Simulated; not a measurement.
# Ir(111) / 3.5 Å vacuum / Pt(111) under bias

Aim: the current through Ir(111) / 3.5 Å vacuum / Pt(111) against voltage, with the density solved under bias.

Method: plane-wave DFT, LDA, PAW files; density and current solved under bias between two reservoirs (Landauer), atoms on ideal sites; PAW set soft_1, in the first sound run; inputs show where later runs differ.

## Step 1: Set-up

The cell holds 22 atoms: 11 Ir and 11 Pt. Its edges and angles: a = 2.715 Å, b = 2.715 Å, c = 63.292 Å, α = 90.0°, β = 90.0°, γ = 120.0°. It derives from Ir and Pt. Regions: left lead, 11 atoms (11 Ir); right lead, 11 atoms (11 Pt). Vacuum lies along c.

## Step 2: Under bias

The density is solved on a 8×8 mesh with one point along the slab's normal, since vacuum closes the cell; the transmission takes a finer 18×18 mesh, because tunnelling weighs small parts of the zone. The current is taken at 300 K, and the energy step of 0.036 eV resolves that Fermi function; the density is filled with the wider smearing of 0.1 eV, which the coarser mesh needs. The outer part of each lead acts as a reservoir. Both signs of the bias are run because the two electrodes differ.

File input.yaml:

```yaml
crystal:
  lattice:
    - [2.7148657757, 0.0, 0.0]
    - [-1.3574328878, 2.3511427296, 0.0]
    - [0.0, 0.0, 63.2916317932]
  atoms:
    - { symbol: Ir, position: [0.0, 0.0, 0.1105991393] }
    - { symbol: Ir, position: [0.3333333333, 0.6666666667, 0.145622389] }
    - { symbol: Ir, position: [0.6666666667, 0.3333333333, 0.1806456387] }
    - { symbol: Ir, position: [0.0, 0.0, 0.2156688883] }
    - { symbol: Ir, position: [0.3333333333, 0.6666666667, 0.250692138] }
    - { symbol: Ir, position: [0.6666666667, 0.3333333333, 0.2857153877] }
    - { symbol: Ir, position: [0.0, 0.0, 0.3207386374] }
    - { symbol: Ir, position: [0.3333333333, 0.6666666667, 0.3557618871] }
    - { symbol: Ir, position: [0.6666666667, 0.3333333333, 0.3907851368] }
    - { symbol: Ir, position: [0.0, 0.0, 0.4258083865] }
    - { symbol: Ir, position: [0.3333333333, 0.6666666667, 0.4608316362] }
    - { symbol: Pt, position: [0.0, 0.0, 0.5161312058] }
    - { symbol: Pt, position: [0.3333333333, 0.6666666667, 0.5534581713] }
    - { symbol: Pt, position: [0.6666666667, 0.3333333333, 0.5907851368] }
    - { symbol: Pt, position: [0.0, 0.0, 0.6281121023] }
    - { symbol: Pt, position: [0.3333333333, 0.6666666667, 0.6654390678] }
    - { symbol: Pt, position: [0.6666666667, 0.3333333333, 0.7027660333] }
    - { symbol: Pt, position: [0.0, 0.0, 0.7400929988] }
    - { symbol: Pt, position: [0.3333333333, 0.6666666667, 0.7774199642] }
    - { symbol: Pt, position: [0.6666666667, 0.3333333333, 0.8147469297] }
    - { symbol: Pt, position: [0.0, 0.0, 0.8520738952] }
    - { symbol: Pt, position: [0.3333333333, 0.6666666667, 0.8894008607] }
kpoints:
  mp_grid: { grid: [8, 8, 1] }
hamiltonian:
  xc: lda
  pseudopotentials: { kind: paw, paw: { folder: soft_1 }, xc_functional: pbe }
scf:
  occupations: { method: fermi_dirac, width: 0.1 }
  max_iter: 80
output:
  current_voltage:
    leads: [[4, 5], [15, 16]]
    bias: [0.8, -0.8, 1.6, -1.6]
    kmesh: [18, 18]
    de: 0.036
    electrode_ends: [10, 11]
  write_potential: true
  write_density: true
  volumetric_format: npy
  elf: true
```

On the command line:

```console
$ dft run input.yaml --threads 4 --pin off --max-ram 15360MiB --backend cpu --events-out ev --progress --plain --runs-dir out
```

Numbers of over 12 decimals in the logs are rounded to 6 here.

What it wrote:

```text
Engine: dft, aarch64-unknown-linux-gnu
Pseudopotentials: kind: paw
Pseudopotential: Ir, paw, valence charge 17, recommended cutoff 420 eV (normal), soft_1/Ir.paw
Pseudopotential: Pt, paw, valence charge 18, recommended cutoff 420 eV (normal), soft_1/Pt.paw
Functional definition: SPW92
  exchange = slater_x
  correlation = pw_c
Crystal: 22 atoms, lattice volume = 403.993 Å³
Basis set: ecut = 420 eV, 7993 PW (Γ)
Bands: 231, of which v1, the nominal top of the filled ones, is band 193 counted from 1 (192 counted from 0)
Symmetry: 6 space group operations
Space group: P3m1 (ITA 156), of the structure as read, at distance tolerance 7.4e-5 Å
k-points: 10 of 64 (time reversal used)
Non-local potential: Ir, projectors of the file, l = 0: 3, l = 1: 2, l = 2: 2, l = 3: 1
Non-local potential: Pt, projectors of the file, l = 0: 3, l = 1: 2, l = 2: 2, l = 3: 1
PAW form: soft (Blöchl's): semilocal exchange-correlation on the pseudo side does not see the compensation charge
PAW frozen core: Ir, regenerated for the run's functional, and the local potential with it (the file was generated under x = pbe(κ = 0.804, μ = 0.219515), c = pbe(β = 0.066725))
PAW frozen core: Pt, regenerated for the run's functional, and the local potential with it (the file was generated under x = pbe(κ = 0.804, μ = 0.219515), c = pbe(β = 0.066725))
PAW one-centre angular grid: Ir, 590 points (default); XC on 64 Gauss nodes
PAW one-centre angular grid: Pt, 590 points (default); XC on 64 Gauss nodes
Initial density: superposition of atomic densities (neutral atoms: chi_scale 0, normalization atom)
Initial wavefunctions: pseudopotential atomic-orbital guess
Functional: x = slater, c = lda
SCF iter   1: F=—  HF=-263036.262810 eV  |F-HF|=—  |Δ(HF+E_count)|=         —  Δρ=1.65e-1  dr2=2.18e4  ethr=3.10e-3  ⟨swp⟩=6.9  Hψ=8800  notcnv=0  defer=43
preconditioner: auto → LDOS  [metal: Δε(μ)=0.012 eV  Ē_g=7.566 eV  σ=0.100 eV  W_gap=0.03  n_scr=108 (ndim 8)  ℏωp=26.7 eV  f_vac=0.173  D(μ)=24.75/eV (n_scr^D=312)  β→1.0]
SCF iter   2: F=—  HF=-263026.512185 eV  |F-HF|=—  |Δ(HF+E_count)|=    9.75e0  Δρ=1.11e-1  dr2=3.61e3  ethr=3.10e-3  ⟨swp⟩=3.0  Hψ=5715  notcnv=0  defer=120
SCF iter   3: F=—  HF=-263016.112569 eV  |F-HF|=—  |Δ(HF+E_count)|=    1.04e1  Δρ=2.63e-2  dr2=8.12e2  ethr=3.10e-3  ⟨swp⟩=2.3  Hψ=4722  notcnv=0  defer=126
SCF iter   4: F=—  HF=-263015.422229 eV  |F-HF|=—  |Δ(HF+E_count)|=   6.90e-1  Δρ=7.67e-3  dr2=1.11e1  ethr=3.10e-3  ⟨swp⟩=1.9  Hψ=2993  notcnv=0  defer=122
SCF iter   5: F=—  HF=-263015.390224 eV  |F-HF|=—  |Δ(HF+E_count)|=   3.20e-2  Δρ=3.14e-3  dr2=9.54e-1  ethr=2.87e-3  ⟨swp⟩=2.1  Hψ=2972  notcnv=0  defer=114
SCF iter   6: F=—  HF=-263015.352952 eV  |F-HF|=—  |Δ(HF+E_count)|=   3.73e-2  Δρ=1.28e-3  dr2=3.13e-1  ethr=2.48e-4  ⟨swp⟩=1.9  Hψ=3150  notcnv=0  defer=114
SCF iter   7: F=—  HF=-263015.352246 eV  |F-HF|=—  |Δ(HF+E_count)|=   7.06e-4  Δρ=6.02e-4  dr2=2.13e-2  ethr=8.14e-5  ⟨swp⟩=1.4  Hψ=2351  notcnv=0  defer=114
SCF iter   8: F=—  HF=-263015.352013 eV  |F-HF|=—  |Δ(HF+E_count)|=   2.33e-4  Δρ=2.29e-4  dr2=1.02e-3  ethr=5.54e-6  ⟨swp⟩=1.5  Hψ=2692  notcnv=0  defer=114
SCF iter   9: F=—  HF=-263015.352019 eV  |F-HF|=—  |Δ(HF+E_count)|=   6.69e-6  Δρ=8.98e-5  dr2=7.09e-4  ethr=2.65e-7  ⟨swp⟩=1.8  Hψ=2893  notcnv=0  defer=114
SCF iter  10: F=—  HF=-263015.351975 eV  |F-HF|=—  |Δ(HF+E_count)|=   4.43e-5  Δρ=2.44e-5  dr2=6.02e-5  ethr=1.84e-7  ⟨swp⟩=1.1  Hψ=2295  notcnv=0  defer=114
SCF iter  11: F=—  HF=-263015.353022 eV  |F-HF|=—  |Δ(HF+E_count)|=   1.05e-3  Δρ=1.07e-5  dr2=3.35e-6  ethr=1.56e-8  ⟨swp⟩=1.8  Hψ=2877  notcnv=0  defer=114
SCF iter  12: F=—  HF=-263015.353022 eV  |F-HF|=—  |Δ(HF+E_count)|=   3.87e-8  Δρ=3.06e-6  dr2=3.30e-7  ethr=8.71e-10  ⟨swp⟩=2.1  Hψ=3734  notcnv=0  defer=114
SCF iter  13: F=-263015.353022 eV  HF=-263015.353022 eV  |F-HF|=4.95e-8  |Δ(HF+E_count)|=   1.16e-9  Δρ=1.61e-6  dr2=5.32e-8  ethr=2.60e-11  ⟨swp⟩=12.5  Hψ=7824  notcnv=0
SCF 1 converged in 13 iterations: F = -263015.353022 eV  dr2 = 5.32e-8
  greatest PAW one-centre occupation: 1.000 electrons in one spin orbital (limit 2), on the Ir atom at site 2 (counted from 0), in its partial waves of l = 0
bias +0 V, iteration  1: dr2 1.35e-1 eV, mean Fermi level 18.0000 eV
bias +0 V, iteration  2: dr2 3.20e-3 eV, mean Fermi level 18.0008 eV
bias +0 V, iteration  3: dr2 1.41e-3 eV, mean Fermi level 18.0019 eV
bias +0 V, iteration  4: dr2 2.24e-4 eV, mean Fermi level 18.0019 eV
bias +0 V, iteration  5: dr2 5.65e-5 eV, mean Fermi level 18.0019 eV
bias +0 V, iteration  6: dr2 1.02e-5 eV, mean Fermi level 18.0019 eV
bias +0 V, iteration  7: dr2 5.65e-7 eV, mean Fermi level 18.0020 eV
bias +0 V, iteration  8: dr2 1.39e-7 eV, mean Fermi level 18.0020 eV
bias +0 V, iteration  9: dr2 3.17e-8 eV, mean Fermi level 18.0020 eV
bias +0.8 V, iteration  1: dr2 3.55e3 eV, mean Fermi level 18.0693 eV
bias +0.8 V, iteration  2: dr2 6.12e2 eV, mean Fermi level 18.0520 eV
bias +0.8 V, iteration  3: dr2 2.84e1 eV, mean Fermi level 18.0100 eV
bias +0.8 V, iteration  4: dr2 7.49e-2 eV, mean Fermi level 18.0139 eV
bias +0.8 V, iteration  5: dr2 6.01e-3 eV, mean Fermi level 18.0157 eV
bias +0.8 V, iteration  6: dr2 6.69e-4 eV, mean Fermi level 18.0161 eV
bias +0.8 V, iteration  7: dr2 1.55e-4 eV, mean Fermi level 18.0158 eV
bias +0.8 V, iteration  8: dr2 4.41e-6 eV, mean Fermi level 18.0157 eV
bias +0.8 V, iteration  9: dr2 1.25e-6 eV, mean Fermi level 18.0157 eV
bias +0.8 V, iteration 10: dr2 2.33e-7 eV, mean Fermi level 18.0157 eV
bias +0.8 V, iteration 11: dr2 5.20e-9 eV, mean Fermi level 18.0157 eV
bias -0.8 V, iteration  1: dr2 1.74e1 eV, mean Fermi level 17.9962 eV
bias -0.8 V, iteration  2: dr2 2.11e0 eV, mean Fermi level 17.9942 eV
bias -0.8 V, iteration  3: dr2 2.75e-2 eV, mean Fermi level 17.9953 eV
bias -0.8 V, iteration  4: dr2 2.04e-3 eV, mean Fermi level 17.9954 eV
bias -0.8 V, iteration  5: dr2 1.55e-3 eV, mean Fermi level 17.9938 eV
bias -0.8 V, iteration  6: dr2 2.78e-4 eV, mean Fermi level 17.9940 eV
bias -0.8 V, iteration  7: dr2 5.67e-5 eV, mean Fermi level 17.9942 eV
bias -0.8 V, iteration  8: dr2 2.99e-6 eV, mean Fermi level 17.9942 eV
bias -0.8 V, iteration  9: dr2 4.18e-7 eV, mean Fermi level 17.9942 eV
bias -0.8 V, iteration 10: dr2 6.62e-7 eV, mean Fermi level 17.9942 eV
bias -0.8 V, iteration 11: dr2 9.75e-8 eV, mean Fermi level 17.9942 eV
bias +1.6 V, iteration  1: dr2 9.70e1 eV, mean Fermi level 18.0448 eV
bias +1.6 V, iteration  2: dr2 1.00e2 eV, mean Fermi level 18.0299 eV
bias +1.6 V, iteration  3: dr2 9.31e0 eV, mean Fermi level 18.0362 eV
bias +1.6 V, iteration  4: dr2 1.05e-1 eV, mean Fermi level 18.0371 eV
bias +1.6 V, iteration  5: dr2 8.75e-3 eV, mean Fermi level 18.0374 eV
bias +1.6 V, iteration  6: dr2 6.05e-3 eV, mean Fermi level 18.0365 eV
bias +1.6 V, iteration  7: dr2 2.10e-2 eV, mean Fermi level 18.0347 eV
bias +1.6 V, iteration  8: dr2 2.23e-3 eV, mean Fermi level 18.0356 eV
bias +1.6 V, iteration  9: dr2 3.99e-4 eV, mean Fermi level 18.0359 eV
[...]
bias -1.6 V, iteration  5: dr2 6.34e-2 eV, mean Fermi level 17.9983 eV
bias -1.6 V, iteration  6: dr2 6.14e-2 eV, mean Fermi level 17.9919 eV
bias -1.6 V, iteration  7: dr2 5.30e-3 eV, mean Fermi level 17.9941 eV
bias -1.6 V, iteration  8: dr2 5.25e-4 eV, mean Fermi level 17.9952 eV
bias -1.6 V, iteration  9: dr2 2.12e-4 eV, mean Fermi level 17.9948 eV
bias -1.6 V, iteration 10: dr2 3.80e-4 eV, mean Fermi level 17.9939 eV
bias -1.6 V, iteration 11: dr2 9.09e-6 eV, mean Fermi level 17.9945 eV
bias -1.6 V, iteration 12: dr2 1.95e-5 eV, mean Fermi level 17.9947 eV
bias -1.6 V, iteration 13: dr2 5.92e-7 eV, mean Fermi level 17.9947 eV
bias -1.6 V, iteration 14: dr2 4.33e-7 eV, mean Fermi level 17.9946 eV
bias -1.6 V, iteration 15: dr2 2.35e-7 eV, mean Fermi level 17.9946 eV
bias -1.6 V, iteration 16: dr2 3.01e-8 eV, mean Fermi level 17.9946 eV
transmission: 134 of 1332 steps passed
transmission: 269 of 1332 steps passed
[...]
transmission: 1332 of 1332 steps passed
WARN: The output density's exchange-correlation potential varies sharply where the density is thin. Do not read a vacuum level from v_tot or v_xc, or from such a field of the output density. On a cell that repeats whose density bears no net charge and no dipole along the vacuum's axis use v_es (v_loc + v_h of the components); under efield.dipole_correction with no amplitude use v_es + v_field, which holds any externa [...]
SCF converged after 13 iterations
Free energy (F): -263015.353022 eV
Harris-Foulkes:  -263015.353022 eV  (|F-HF|=4.95e-8)
Internal energy: -263014.237811 eV  (E = F + TS)
E sigma→0 (E₀):  -263014.795417 eV
Entropy (-TS):   -1.115211 eV (-50.691 meV/atom)
Fermi energy:    17.998271 eV
--- Per-component energies (eV) ---
  E_band       = -4817.104815
  E_kinetic    = 12508.381307
  E_local      = -721356.641737  (includes V_loc(G=0)·N_el)
  E_nonlocal   = 4487.425701
  E_hartree    = 356029.857511
  E_xc         = -5059.191814
  E_vxc        = -5802.186009  (∫ρ·V_xc dr)
  E_paw        = -200210.165899  (= ΣΔE_a)
  E_vpaw       = -6713.873214  (= ΣTr[D̂ρ^β])
  E_aug_tail   = 0.015790  (compensation charges beyond the density's cutoff)
  E_ewald      = 290576.449824
  E_core_change = 9.631504  (= ΣΔE_core)
  E_smearing   = -1.115211  (= −TS)
  E_closure    = -0.000000  (closes the sum)
  Σ components = -263015.353022   (vs F -263015.353022, Δ=0.00e0)
--- Band table (eV; the first three rows and the last of 10) ---
  k-point 0: bands = [... 189 lower, 16.7805, 16.8084, 16.8084, 16.9473, 16.9473, 17.0210, 17.0210, 17.0300, ... 34 higher]
  k-point 1: bands = [... 189 lower, 16.6425, 16.6611, 16.7918, 16.8766, 16.9177, 16.9780, 17.0112, 17.1194, ... 34 higher]
  k-point 2: bands = [... 189 lower, 16.8369, 16.8838, 17.0273, 17.0314, 17.0431, 17.2187, 17.2458, 17.3864, ... 34 higher]
  k-point 9: bands = [... 189 lower, 18.0956, 18.1169, 18.3281, 18.4089, 18.5069, 18.6639, 18.6781, 18.8303, ... 34 higher]
--- Current–voltage curve ---
  leads      : [4, 5] from 7.00 to 29.17 and [15, 16] from 32.67 to 56.29 Å, reservoirs outside 21.11 and 41.26
  electrodes : end at 29.17 and 32.67 Å
  density    : 252 bands, filled at a thermal energy of 1.000e-1 eV; current at 300 K
  bias (V)   current (A)   every other point   every other energy   edges, levels   drop (V)   electrons moved   misfit (meV)   iterations
        +0      0.0000e0            0.0000e0             0.0000e0        0.0000e0     +0.000            0.00e0           31.8   9
      +0.8     2.4592e-5           2.4693e-5            2.4597e-5       1.5533e-9     +0.695           1.27e-2           41.4   11
      -0.8    -3.8467e-5          -3.8119e-5           -3.8498e-5       3.1478e-7     -0.609          -9.09e-3           34.3   11
      +1.6     4.6648e-5           4.3030e-5            4.6637e-5       3.5663e-8     +1.395           2.41e-2           54.5   16
      -1.6    -6.4947e-5          -6.6089e-5           -6.4975e-5       6.9796e-8     -1.297          -1.96e-2           38.1   16
  At 0 V the conductance is 3.6657e-5 S, 5.7429e14 S/m².
```

The job ended after 15 min (4 threads of Arm Neoverse V1, shared host; peak memory 2.7 GiB).

Reading the cycles: dr2 is the Hartree energy of the density residual (eV), the measure of convergence; HF is the Harris–Foulkes estimate of the energy, which meets the free energy F at convergence.

This step gave:

| Item | Value |
| --- | --- |
| free energy | -263015.3530 eV |
| energy at zero smearing | -263014.7954 eV |
| Fermi energy | 18.00 eV |
| conductance at 0 V | 5.74e14 S/m² |
| conductance at 0 V per cell | 0.4731 G₀ |
| current at 0.8 V | 2.46e-5 A |
| voltage drop at 0.8 V | 0.6955 V |
| current at -0.8 V | -3.85e-5 A |
| voltage drop at -0.8 V | -0.6090 V |
| current at 1.6 V | 4.66e-5 A |
| voltage drop at 1.6 V | 1.395 V |
| current at -1.6 V | -6.49e-5 A |
| voltage drop at -1.6 V | -1.297 V |
| cell area | 6.383 Å² |
| I/V at the lowest positive bias, per cell | 0.3967 G₀ |

Cell area 6.383 Å². Current through one cell, I against bias:

```
bias (V)  current through one cell, I (μA)
   -1.60                             -64.9
   -0.80                             -38.5
    0.00                                 0
    0.80                              24.6
    1.60                              46.6
```

Curves for up to five of the biases; the window between the two Fermi levels is ±V/2. Table of transmission per spin, zone mean by energy, zero at the mean Fermi level; read off at these points:

```
energy (eV)    0 V  0.8 V  -0.8 V  1.6 V  -1.6 V
      -1.04      -      -       -  0.419   0.506
      -1.00      -      -       -  0.390   0.519
      -0.90      -      -       -  0.419   0.467
      -0.80      -      -       -  0.434   0.450
      -0.72      -      -       -  0.444   0.485
      -0.70      -      -       -  0.441   0.493
      -0.65      -  0.471   0.702  0.433   0.547
      -0.60      -  0.500   0.693  0.418   0.580
      -0.54      -  0.504   0.635  0.404   0.660
      -0.50      -  0.491   0.600  0.408   0.674
      -0.40      -  0.485   0.625  0.411   0.626
      -0.30      -  0.470   0.697  0.336   0.657
      -0.20  0.558  0.431   0.716  0.355   0.618
      -0.14  0.531  0.429   0.744  0.353   0.613
      -0.10  0.505  0.413   0.732  0.351   0.593
       0.00  0.472  0.437   0.664  0.367   0.579
       0.10  0.447  0.340   0.595  0.370   0.598
       0.20  0.442  0.324   0.540  0.363   0.557
       0.22  0.451  0.312   0.522  0.365   0.551
       0.30      -  0.329   0.490  0.367   0.492
       0.40      -  0.372   0.420  0.327   0.414
       0.50      -  0.392   0.397  0.337   0.372
       0.60      -  0.376   0.382  0.364   0.359
       0.70      -      -       -  0.383   0.347
       0.80      -      -       -  0.397   0.345
       0.90      -      -       -  0.401   0.333
       1.00      -      -       -  0.399   0.330
```

Open channels of the leads at 0 V, zone mean against energy, zero at the Fermi level:

```
energy (eV)  channels left  channels right
     -0.288           1.45            1.83
     -0.252           1.45            1.77
     -0.216           1.45            1.77
     -0.180           1.45            1.68
     -0.144           1.41            1.72
     -0.108           1.41            1.63
     -0.072           1.49            1.53
     -0.036           1.52            1.48
      0.000           1.56            1.43
      0.036           1.65            1.39
      0.072           1.69            1.26
      0.108           1.69            1.13
      0.144           1.73            1.06
      0.180           1.77            1.02
      0.216           1.88            1.04
      0.252           1.78            1.06
      0.288           1.78            1.06
```

The Hartree potential energy less that at 0 V, planar mean (0.8 V) oscillates, so the rows of the table below give means over windows of 2.5 Å about each position, cut where the curve ends. Its maxima inside the range that stand out by 2 % of the span (Å: eV): 6.3: 0.415, 15.9: 0.402, 18.2: 0.394, 20.3: 0.375, 22.6: 0.375, 24.7: 0.369, 26.9: 0.356, 33.6: -0.296, 36.3: -0.325, 38.5: -0.321, 40.8: -0.325, 43.3: -0.331, 45.7: -0.341, 47.9: -0.355. Its minima: 15.0: 0.382, 17.0: 0.366, 19.2: 0.350, 21.6: 0.340, 23.9: 0.333, 25.7: 0.320, 32.7: -0.325, 35.1: -0.359, 37.4: -0.354, 39.6: -0.365, 42.0: -0.365, 44.5: -0.376, 46.8: -0.382, 57.0: -0.387.

The Hartree potential energy less that at 0 V, planar mean by z; means over each step:

```
z (Å)  0.8 V (eV)  -0.8 V (eV)  1.6 V (eV)  -1.6 V (eV)
  0.0      0.0612      -0.0628       0.137       -0.109
  2.5       0.201       -0.202       0.415       -0.386
  5.0       0.370       -0.369       0.749       -0.720
  7.5       0.414       -0.406       0.835       -0.805
 10.0       0.411       -0.402       0.830       -0.798
 12.5       0.405       -0.393       0.819       -0.782
 15.0       0.392       -0.376       0.792       -0.755
 17.5       0.377       -0.353       0.757       -0.721
 20.0       0.357       -0.316       0.717       -0.672
 22.5       0.350       -0.315       0.697       -0.665
 25.0       0.339       -0.289       0.670       -0.620
 27.5       0.325       -0.286       0.629       -0.634
 30.0       0.185       -0.171       0.305       -0.406
 32.5      -0.282        0.242      -0.583        0.435
 35.0      -0.335        0.286      -0.682        0.582
 37.5      -0.336        0.283      -0.683        0.623
 40.0      -0.341        0.291      -0.687        0.621
 42.5      -0.344        0.299      -0.689        0.636
 45.0      -0.354        0.336      -0.704        0.691
 47.5      -0.366        0.359      -0.725        0.736
 50.0      -0.377        0.379      -0.745        0.770
 52.5      -0.383        0.389      -0.759        0.788
 55.0      -0.386        0.391      -0.764        0.792
 57.5      -0.371        0.374      -0.730        0.759
 60.0      -0.231        0.230      -0.443        0.474
 62.5     -0.0680       0.0662      -0.119        0.148
```

ELF in the ca plane at fractional y = 0.667, with atoms of Ir and Pt within 0.2 Å of it. It is the smooth field of the valence electrons, not physical close to the nuclei.

Values, 5 rows by 16 columns, each cell a mean:
```
0.29 0.36 0.36 0.33 0.42 0.27 0.32 0.25 0.14 0.36 0.37 0.23 0.28 0.23 0.41 0.31
0.33 0.32 0.33 0.30 0.34 0.30 0.38 0.25 0.14 0.32 0.31 0.26 0.38 0.25 0.35 0.28
0.45 0.29 0.26 0.22 0.28 0.36 0.55 0.33 0.13 0.26 0.25 0.36 0.56 0.30 0.26 0.20
0.45 0.30 0.25 0.20 0.29 0.37 0.53 0.35 0.13 0.25 0.25 0.37 0.58 0.30 0.25 0.18
0.37 0.30 0.29 0.28 0.31 0.32 0.46 0.27 0.14 0.29 0.28 0.30 0.46 0.27 0.30 0.25
```
Columns run along c (16.0 Å, from fractional 0.36 to 0.61 of the cell), rows up along a (2.7 Å). Atoms in or near the plane, at fractional coordinates: Ir at (0.46, 0.33), Pt at (0.55, 0.33).

Valence density in the ca plane at fractional y = 0.667, with atoms of Ir and Pt within 0.2 Å of it. It is the smooth field of the valence electrons, not physical close to the nuclei.

Ten steps, logarithmic in the rise over the least value, from '0' (0 e/Å³) to '9' (10 e/Å³), each cell a mean:
```
32235654335664323332100013565422233322356542
32235664335664323332100013565422233322356542
54334553334553334654200013454323466432345532
86333332223333347886310012333224688742233321
97422222112222358998510001222225899853222211
97422222112222358998510001222225899853222211
86333332223333347887410012333224789742233321
54334543234543335664200013454323466532345432
```
Columns run along c (16.0 Å, from fractional 0.36 to 0.61 of the cell), rows up along a (2.7 Å). Atoms in or near the plane, at fractional coordinates: Ir at (0.46, 0.33), Pt at (0.55, 0.33).

(Part 1 of 2 ends here.)

[Logs are printed without paths, hosts, clocks, repeated set-up lines and the standing remarks that a program may print on its own settings, such as how far it seeks lower states.]

[Hosts, paths, dates, database ids (printed as entryN), source tags and the programs' standing remarks are cut or masked in the printed files.]
